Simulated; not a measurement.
# ZrTa7C8 (random rock-salt alloy of TaC and ZrC): energy less the lowest against volume, fitted and tested on a withheld row

System: ZrTa7C8 (random rock-salt alloy of TaC and ZrC), 28 Ta, 32 C and 4 Zr in the cell. Rock-salt TaC, 2 x 2 x 2 conventional cells, 4 of 32 Ta sites given to Zr at random (x = 0.125), lattice by Vegard's rule (a = 4.486 A); displaced by a Gaussian of 0.02 A. From the study “Scanning the volume in random rock-salt alloy of TaC and ZrC”.

Method: Kohn-Sham DFT, LDA, PAW set soft_1, plane waves. With the ions carried along unrelaxed the modulus tends to lie above the relaxed one.

The atoms were relaxed once at the start and then carried along with the cell. A modulus read from these rows is that of clamped ions, which lies above the relaxed one where the sites aren't fixed by symmetry.

The table, with one value held back:

```csv
volume (Å³/atom),energy less the lowest (meV/atom)
10.271,51.5
10.61,12.5
10.948,0.0
11.287,10.1
11.626,?
11.964,85.2
12.303,145.0
```

**Question.** Choose a law, fit it, and give the withheld energy less the lowest (volume = 11.626 Å³/atom).

**Law.** Energy against volume follows the Birch–Murnaghan form, which is a polynomial in the Eulerian strain: third order, a cubic in t = (V/11.287)^(−2/3) − 1. In symbols, E = c0 + c1 t + c2 t² + c3 t³, with energy less the lowest in meV/atom.

**Fit.** Least squares on 6 rows gives c0 = 10.112, c1 = -1011.58, c2 = 25269 and c3 = 2213.96.

```csv
volume (Å³/atom),t,computed,fit,computed − fit
10.271,0.064904,51.5,51.51,-0.01
10.61,0.042098,12.5,12.47,0.03
10.948,0.020538,0.0,0.01,-0.01
11.287,0,10.1,10.11,-0.01
11.964,-0.038089,85.2,85.18,0.02
12.303,-0.055841,145.0,145.01,-0.01
```

The slope vanishes at t = 0.01996, so the minimum lies at V = 11.287 × (1 + t)^(−3/2) = 10.96 Å³/atom. There B = V d²E/dV² = (4/9)(1 + t)² (d²E/dt²) / V = 343 GPa.

Shape and fractional positions are held, so this modulus can lie above that of a cell free to relax.

**Prediction.** At volume = 11.626 Å³/atom, t = -0.019535, so the law predicts 39.50 meV/atom. The computed value is 39.5 meV/atom, within one unit of its last digit of the prediction. The row lies between fitted rows, so this is an interpolation. The miss is of the size of the rounding of the printed values.

Wall times in the study that this comes from, which may hold more runs than are used here (single point, LDA, ZrTa7C8, 64 atoms, k-mesh 2×2×2, cutoff 420 eV): 7 runs, 38 to 52 s each, on 4 threads of Arm Neoverse V2, shared host.

[Logs are printed without paths, hosts, clocks, repeated set-up lines and the standing remarks that a program may print on its own settings, such as how far it seeks lower states.]

[Hosts, paths, dates, database ids (printed as entryN), source tags and the programs' standing remarks are cut or masked in the printed files.]

[Scripts of this kind were picked in part by their result: those with far moves, changed bonds, near-zero gaps or large misses at database cells are mostly left out.]
